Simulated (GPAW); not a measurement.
**Te K ELNES/XANES of zinc-blende (ZnTe)₁₋ₓ(CdTe)ₓ at x = 0.125 from DFT**

Aim: the Te K edge in zinc-blende (ZnTe)₁₋ₓ(CdTe)ₓ at x = 0.125, one member of a composition series.

Main program and level: GPAW 26.7.0; X-ray absorption from dipole matrix elements to empty bands, plane-wave PAW LDA.

**1. Starting point**

The cell holds 16 atoms: 7 Zn, 8 Te and 1 Cd. Cell: a = 8.699 Å, b = 8.699 Å, c = 8.699 Å, α = 60.0°, β = 60.0°, γ = 60.0°. 16-atom zinc-blende cell, 1 of 8 Zn sites taken by Cd at random, lattice constants typed for the ends and interpolated (Vegard).

**2. Relaxation**

The cell was built by hand, so its atoms are relaxed first: near-edge features follow bond lengths closely.

The input, relax.py:

```python
import numpy as np
from ase import Atoms
from ase.parallel import parprint, paropen
from gpaw import GPAW, PW, FermiDirac, Mixer, MixerDif, setup_paths
from ase.optimize import BFGS

atoms = Atoms('ZnTeZnTeZnTeCdTeZnTeZnTeZnTeZnTe',
    cell=[[0, 6.151125, 6.151125],
     [6.151125, 0, 6.151125],
     [6.151125, 6.151125, 0]],
    scaled_positions=[[0.998405, 0.999407, 0.998307],
     [0.124745, 0.123033, 0.125822],
     [0.99817, 0.998918, 0.497593],
     [0.124598, 0.124049, 0.625494],
     [0.002129, 0.500203, 0.002217],
     [0.126259, 0.622086, 0.126878],
     [0.00114, 0.497639, 0.499594],
     [0.128075, 0.625914, 0.623651],
     [0.500524, 0.999431, 0.99727],
     [0.629183, 0.122727, 0.122844],
     [0.500847, 0.001143, 0.498345],
     [0.624526, 0.125128, 0.621853],
     [0.498026, 0.496443, 0.998336],
     [0.623234, 0.621895, 0.122746],
     [0.499482, 0.498962, 0.497386],
     [0.625435, 0.62596, 0.625099]],
    pbc=True)
atoms.calc = GPAW(legacy_gpaw=True, mode=PW(400, force_complex_dtype=True), xc='LDA', setups={},
    kpts={'size': (3, 3, 3), 'gamma': True}, occupations=FermiDirac(0.08),
    charge=0, mixer=Mixer(0.1, 5, 50), maxiter=150,
    convergence={'density': 0.0001, 'eigenstates': 1e-6}, txt='relax.txt')
steps = []
opt = BFGS(atoms, logfile='-')
opt.attach(lambda: steps.append([atoms.get_potential_energy(), float(np.linalg.norm(atoms.get_forces(), axis=1).max())]))
done = opt.run(fmax=0.05, steps=30)
out = dict(done=bool(done), steps=steps, frac=atoms.get_scaled_positions().tolist())
import json
with paropen('out.json', 'w') as f:
    json.dump(out, f)
```

Launch:

```console
$ OMP_NUM_THREADS=1 mpirun -n 4 gpaw python relax.py
```

Numbers of over 12 decimals in the logs are rounded to 6 here.

Output:

```text
Input parameters:
  convergence: {density: 0.0001,
                eigenstates: 1e-06}
  kpts: {gamma: True,
         size: (3, 3, 3)}
  maxiter: 150
  mixer: {backend: pulay,
          beta: 0.1,
          method: separate,
          nmaxold: 5,
          weight: 50}
  mode: {ecut: 400.0,
         force_complex_dtype: True,
         name: pw}
  occupations: {fixmagmom: False,
                name: fermi-dirac,
[...]
14 Zn   -0.01036    0.00238   -0.00930
 15 Te   -0.00291    0.01446    0.00581
Step     Time          Energy          fmax
BFGS:    0 02:02:52      -51.803527        1.140000
BFGS:    1 02:03:38      -51.864311        0.933597
BFGS:    2 02:04:41      -52.014785        0.137314
BFGS:    3 02:05:26      -52.018031        0.094739
BFGS:    4 02:05:53      -52.018539        0.084336
BFGS:    5 02:06:50      -52.019009        0.092057
BFGS:    6 02:07:36      -52.020157        0.030980
[key lines of the parts left out:]
Converged after 7 iterations.
Dipole moment: (-41.147769, -38.623065, -38.727739) |e|*Ang
Free energy:    -52.020157
Fermi level: 4.16458
```

Run time: 6.6 min. Hardware: 4 MPI ranks of Arm Neoverse V2, shared host; peak memory 0.41 GiB.

In 6 steps the energy fell by 217 meV (energies extrapolated to zero smearing) and the largest force to 0.031 eV/Å. Atom 6 (Te; the text counts from 1, the script from 0) is among those that moved most, by 0.11 Å.

**3. Ground state of the crystal**

A plain self-consistent run shows whether there is a gap, which decides the set-up of the core-hole run.

The input, scf.py:

```python
import numpy as np
from ase import Atoms
from ase.parallel import parprint, paropen
from gpaw import GPAW, PW, FermiDirac, Mixer, MixerDif, setup_paths
from gpaw.test import gen
setup_paths.insert(0, '.')
gen('Te', name='nch1s', xcname='LDA', corehole=(1, 0, 0), write_xml=True)
from gpaw.mpi import world
world.barrier()

atoms = Atoms('ZnTeZnTeZnTeCdTeZnTeZnTeZnTeZnTe',
    cell=[[0, 6.151125, 6.151125],
     [6.151125, 0, 6.151125],
     [6.151125, 6.151125, 0]],
    scaled_positions=[[0.0005145, 0.9991699, 0.9989824],
     [0.1250821, 0.124328, 0.1236299],
     [0.999216, 0.9994423, 0.4981731],
     [0.1298153, 0.1094858, 0.6283635],
     [0.9999858, 0.4990937, 0.0009564],
     [0.1297429, 0.6285477, 0.1121705],
     [0.0004974, 0.498352, 0.5015919],
     [0.1302028, 0.6289421, 0.6301647],
     [0.5004333, 0.9980732, 0.9985158],
     [0.6256605, 0.1228609, 0.1237213],
     [0.5003149, 0.0002997, 0.4982927],
     [0.6248533, 0.1251547, 0.6231758],
     [0.5003947, 0.496867, 0.9983134],
     [0.6254494, 0.6230108, 0.1225848],
     [0.5010574, 0.5001108, 0.4968599],
     [0.6112459, 0.6293238, 0.6277619]],
    pbc=True)
atoms.calc = calc = GPAW(legacy_gpaw=True, mode=PW(400, force_complex_dtype=True), xc='LDA', setups={1: 'nch1s'},
    kpts={'size': (2, 2, 2), 'gamma': True}, occupations=FermiDirac(0.05),
    charge=0, mixer=Mixer(0.1, 5, 50), maxiter=150,
    convergence={'density': 0.0001, 'eigenstates': 1e-6}, txt='scf.txt')
energy = atoms.get_potential_energy() + calc.get_reference_energy()
ef = calc.get_fermi_level()
out = dict(energy=energy, fermi=ef, forces=atoms.get_forces().tolist())
parprint(f'all-electron energy {energy:.4f} eV, Fermi level {ef:.4f} eV')
ev = np.array([[calc.get_eigenvalues(k, s) for k in range(len(calc.get_ibz_k_points()))] for s in range(calc.get_number_of_spins())])
out['homo'], out['lumo'], out['counts'] = ev[ev < ef].max(), ev[ev > ef].min(), sorted(set((ev < ef).sum((0, 2)).tolist()))
out['filled'] = (ev[:, 0] < ef).sum(1).tolist()
import json
with paropen('out.json', 'w') as f:
    json.dump(out, f)
```

Launch:

```console
$ OMP_NUM_THREADS=1 mpirun -n 4 gpaw python scf.py
```

Output:

```text
Input parameters:
  convergence: {density: 0.0001,
                eigenstates: 1e-06}
  kpts: {gamma: True,
         size: (2, 2, 2)}
  maxiter: 150
  mixer: {backend: pulay,
          beta: 0.1,
          method: separate,
          nmaxold: 5,
          weight: 50}
  mode: {ecut: 400.0,
         force_complex_dtype: True,
         name: pw}
  occupations: {fixmagmom: False,
                name: fermi-dirac,
                width: 0.05}
  setups: {1: nch1s}

Initialize ...

[... PAW data sets ...]

Reference energy: -1970651.247724  # eV

Spin-paired calculation

[... convergence settings ...]
Symmetries present (total): 1
  [... symmetry matrices ...]

8 k-points: 2 x 2 x 2 Monkhorst-Pack grid + [1/4,1/4,1/4]
8 k-points in the irreducible part of the Brillouin zone
       k-points in crystal coordinates                weights
   0:     0.00000000    0.00000000    0.00000000          1/8
   1:     0.00000000    0.00000000    0.50000000          1/8
   2:     0.00000000    0.50000000    0.00000000          1/8
   3:     0.00000000    0.50000000    0.50000000          1/8
   4:     0.50000000    0.00000000    0.00000000          1/8
   5:     0.50000000    0.00000000    0.50000000          1/8
   6:     0.50000000    0.50000000    0.00000000          1/8
   7:     0.50000000    0.50000000    0.50000000          1/8

Wave functions: Plane wave expansion
  Cutoff energy: 400.000 eV
  Number of coefficients (min, max): 8393, 8480
  Pulay-stress correction: 0.000000 eV/Ang^3 (de/decut=0.000000)
  Using FFTW library
  Wavefunction extrapolation:
    Improved wavefunction reuse through dual PAW basis

Occupation numbers: Fermi-Dirac:
  width: 0.0500  # eV

Eigensolver
   Davidson(niter=2)

Densities:
  Coarse grid: 42*42*42 grid
  Fine grid: 84*84*84 grid
  Total Charge: 0.000000

Density mixing:
  Method: separate
  Backend: pulay
  Linear mixing parameter: 0.1
  old densities: 5
  Width of damping distribution: 1.1
  Damping of long wavelength oscillations: 50

[... Hamiltonian set-up ...]
Number of atoms: 16
Number of atomic orbitals: 104
Number of bands in calculation: 91
Number of valence electrons: 144
Bands to converge: occupied

... initialized

Initializing position-dependent things.

Density initialized from atomic densities
Creating initial wave functions:
  91 bands from LCAO basis set

                              Zn

                                      Zn

              Zn
                          Te
                              Zn
                Te
                     Zn             Zn
                  Te

         Te             Te
              Zn
              Te   Cd
                Te

       Te

Atomic positions and initial magnetic moments

Positions:
   0 Zn    12.290885    6.148030    6.149184    ( 0.0000,  0.0000,  0.0000)
   1 Te     1.525220    1.529859    1.534153    ( 0.0000,  0.0000,  0.0000)
   2 Zn     9.212020    9.210628   12.293997    ( 0.0000,  0.0000,  0.0000)
   3 Te     4.538603    4.663653    1.471971    ( 0.0000,  0.0000,  0.0000)
   4 Zn     3.075871    6.156921    9.221025    ( 0.0000,  0.0000,  0.0000)
   5 Te     4.556250    1.488040    4.664340    ( 0.0000,  0.0000,  0.0000)
   6 Cd     6.150780    3.088414    3.068485    ( 0.0000,  0.0000,  0.0000)
[...]
13 Te     4.586252    4.601252    7.679435    ( 0.0000,  0.0000,  0.0000)
  14 Zn     6.132491    6.138314    6.158311    ( 0.0000,  0.0000,  0.0000)
  15 Te     7.732491    7.621292    7.630899    ( 0.0000,  0.0000,  0.0000)

Unit cell:
           periodic     x           y           z      points  spacing
  1. axis:    yes    0.000000    6.151125    6.151125    42     0.1691
  2. axis:    yes    6.151125    0.000000    6.151125    42     0.1691
  3. axis:    yes    6.151125    6.151125    0.000000    42     0.1691

  Lengths:   8.699004   8.699004   8.699004
  Angles:   60.000000  60.000000  60.000000

Effective grid spacing dv^(1/3) = 0.1845

iter:   1   -51.634069
iter:   2   -52.130655   -0.35  -1.31
iter:   3   -51.462889   -1.42  -1.35
iter:   4   -51.488315   -1.67  -1.51
iter:   5   -51.389711   -2.35  -1.69
iter:   6   -51.379630   -2.98  -2.14
iter:   7   -51.366537c  -3.36  -2.48
iter:   8   -51.358428c  -3.29  -2.88
iter:   9   -51.358569c  -4.35  -3.16
iter:  10   -51.359298c  -4.38  -3.26
iter:  11   -51.358587c  -4.32  -3.24
iter:  12   -51.359151c  -4.50  -3.30
iter:  13   -51.358492c  -4.78  -3.28
iter:  14   -51.358576c  -4.84  -3.53
iter:  15   -51.358463c  -5.59  -3.64
iter:  16   -51.358465c  -5.98  -3.75
iter:  17   -51.358458c  -6.57c -4.13c

Converged after 17 iterations.

Dipole moment: (-41.002538, -38.469013, -38.573777) |e|*Ang

Energy contributions relative to reference atoms: (reference = -1970651.247724)

Kinetic:        +90.776537
Potential:      -79.122235
External:        +0.000000
XC:             -64.121137
Entropy (-ST):   -0.000064
Local:           +1.108410
SIC:             +0.000000
--------------------------
Free energy:    -51.358490
Extrapolated:   -51.358458

Showing only first 2 kpts
 Kpt  Band  Eigenvalues  Occupancy
  0    70      3.69118    1.99982
  0    71      3.69212    1.99982
  0    72      4.57093    0.00052
  0    73      5.25910    0.00000

  1    70      3.25824    2.00000
  1    71      3.26007    2.00000
  1    72      5.50853    0.00000
  1    73      5.67896    0.00000

Fermi level: 4.15831

Gap: 0.879 eV
Transition (v -> c):
  (s=0, k=0, n=71, [0.00, 0.00, 0.00]) -> (s=0, k=0, n=72, [0.00, 0.00, 0.00])
No difference between direct/indirect transitions

Forces in eV/Ang:
  0 Zn    0.00487   -0.00602   -0.00253
  1 Te    0.00115    0.01129    0.00144
  2 Zn   -0.00168    0.00078    0.00341
  3 Te    0.00210    0.01971   -0.00763
  4 Zn   -0.00717   -0.00605   -0.00686
  5 Te   -0.03458   -0.02200    0.00580
  6 Cd    0.00137   -0.00864    0.00080
[...]
13 Te    0.01872    0.00506    0.00576
 14 Zn   -0.00537   -0.00036   -0.01388
 15 Te    0.01473    0.00064   -0.01055
Scalar-relativistic atomic LDA calculation for Te (Tellurium, Z=52)
Core hole in 1s state (1s occupation: 2.0)
750 radial gridpoints.
|------------------------------------------------|
|------------------------------------------------|
[... the atom generator's iteration count ...]

Energy contributions:
-------------------------
Kinetic:    +7100.534129
XC:          -169.800295
Potential: -13716.036721
-------------------------
Total:      -6785.302887

state      eigenvalue         ekin         rmax
-----------------------------------------------
1s^2.0 : -1159.499364  1477.979927        0.018
2s^2.0 :  -177.914127   308.802860        0.102
2p^6.0 :  -159.964965   291.747787        0.081
3s^2.0 :   -35.388430    89.168305        0.293
3p^6.0 :   -29.529919    82.706717        0.286
3d^10.0:   -20.591878    75.475207        0.238
4s^2.0 :    -6.020315    25.005627        0.701
4p^6.0 :    -4.197418    21.412968        0.737
4d^10.0:    -1.532718    15.146638        0.811
5s^2.0 :    -0.563619     3.926703        1.785
5p^4.0 :    -0.224650     2.336002        2.157
-----------------------------------------------
(units: Bohr and Hartree)

Generating PAW setup
Kinetic energy of the core from tauc = 7301.608833
Cutoffs:
rc(s)=2.230
rc(p)=2.260
rc(d)=2.340
rc(vbar)=2.160
rc(comp)=2.160
rc(nct)=2.340

Kinetic energy of the core states: 7083.336716
Charge: 0.0
Core electrons: 46.0
Valence electrons: 6.0
Pseudo-core charge: 1.904437
Shape function alpha=2.143
Pseudo-electron charge 8.604208
state    eigenvalue         norm
--------------------------------
5s(2) :    -0.563619     1.261507
*s    :     0.436381
5p(4) :    -0.224650     1.044190
*p    :     0.775350
*d    :     0.000000
--------------------------------

Diagonalizing with gridspacing h=0.050

state   all-electron     PAW
-------------------------------
5s:      -0.563619    -0.566817
5p:      -0.224650    -0.225887
*d:                    0.033165
*f:                    0.071329
-------------------------------
all-electron energy -1970702.6062 eV, Fermi level 4.1583 eV
```

Elapsed: 61 s, on 4 MPI ranks; peak memory 0.38 GiB.

The mesh shows a gap of 0.88 eV. The excited electron is kept all the same, so that all members of the series, with or without a gap, are treated alike.

**4. Cell without a hole, the energy reference**

The photon energy needs a difference of total energies, so the cell and mesh of the coming hole run are first run without a hole.

Changes to scf.py since step 3:

```diff
@@ -32,3 +32,3 @@
 atoms.calc = calc = GPAW(legacy_gpaw=True, mode=PW(400, force_complex_dtype=True), xc='LDA', setups={1: 'nch1s'},
-    kpts={'size': (2, 2, 2), 'gamma': True}, occupations=FermiDirac(0.05),
+    kpts={'size': (3, 3, 3), 'gamma': True}, occupations=FermiDirac(0.02),
     charge=0, mixer=Mixer(0.1, 5, 50), maxiter=150,
```

Output:

```text
Input parameters:
  convergence: {density: 0.0001,
                eigenstates: 1e-06}
  kpts: {gamma: True,
         size: (3, 3, 3)}
  maxiter: 150
  mixer: {backend: pulay,
          beta: 0.1,
          method: separate,
          nmaxold: 5,
          weight: 50}
  mode: {ecut: 400.0,
         force_complex_dtype: True,
         name: pw}
  occupations: {fixmagmom: False,
                name: fermi-dirac,
[...]
5s(2) :    -0.563619     1.261507
*s    :     0.436381
5p(4) :    -0.224650     1.044190
*p    :     0.775350
*d    :     0.000000
--------------------------------

Diagonalizing with gridspacing h=0.050

state   all-electron     PAW
-------------------------------
5s:      -0.563619    -0.566817
5p:      -0.224650    -0.225887
*d:                    0.033165
*f:                    0.071329
-------------------------------
all-electron energy -1970703.2678 eV, Fermi level 4.1526 eV
[key lines of the parts left out:]
Converged after 14 iterations.
Dipole moment: (-41.149699, -38.624329, -38.728833) |e|*Ang
Free energy:    -52.020075
Fermi level: 4.15261
```

Elapsed: 97 s, on 4 MPI ranks; peak memory 0.41 GiB; 6.4 min of CPU time.

Reference energy: -1970703.268 eV with the cores included.

(Part 1 of 3 ends here.)

[Banner, clock and machine lines of the logs are left out without a mark of their own.]

[Logs are printed without paths, hosts, clocks, repeated set-up lines and the standing remarks that a program may print on its own settings, such as how far it seeks lower states.]

[Hosts, paths, dates, database ids (printed as entryN), source tags and the programs' standing remarks are cut or masked in the printed files.]

[Lists of maxima count a maximum above −3 eV only where it reaches 4 % of the highest in the window and stands out from its surroundings by 2 % of it (1.5 % where it reaches 55 %); shoulders and weaker maxima are passed over, and of the rest the first, up to two pre-edge ones and the few strongest are named.]
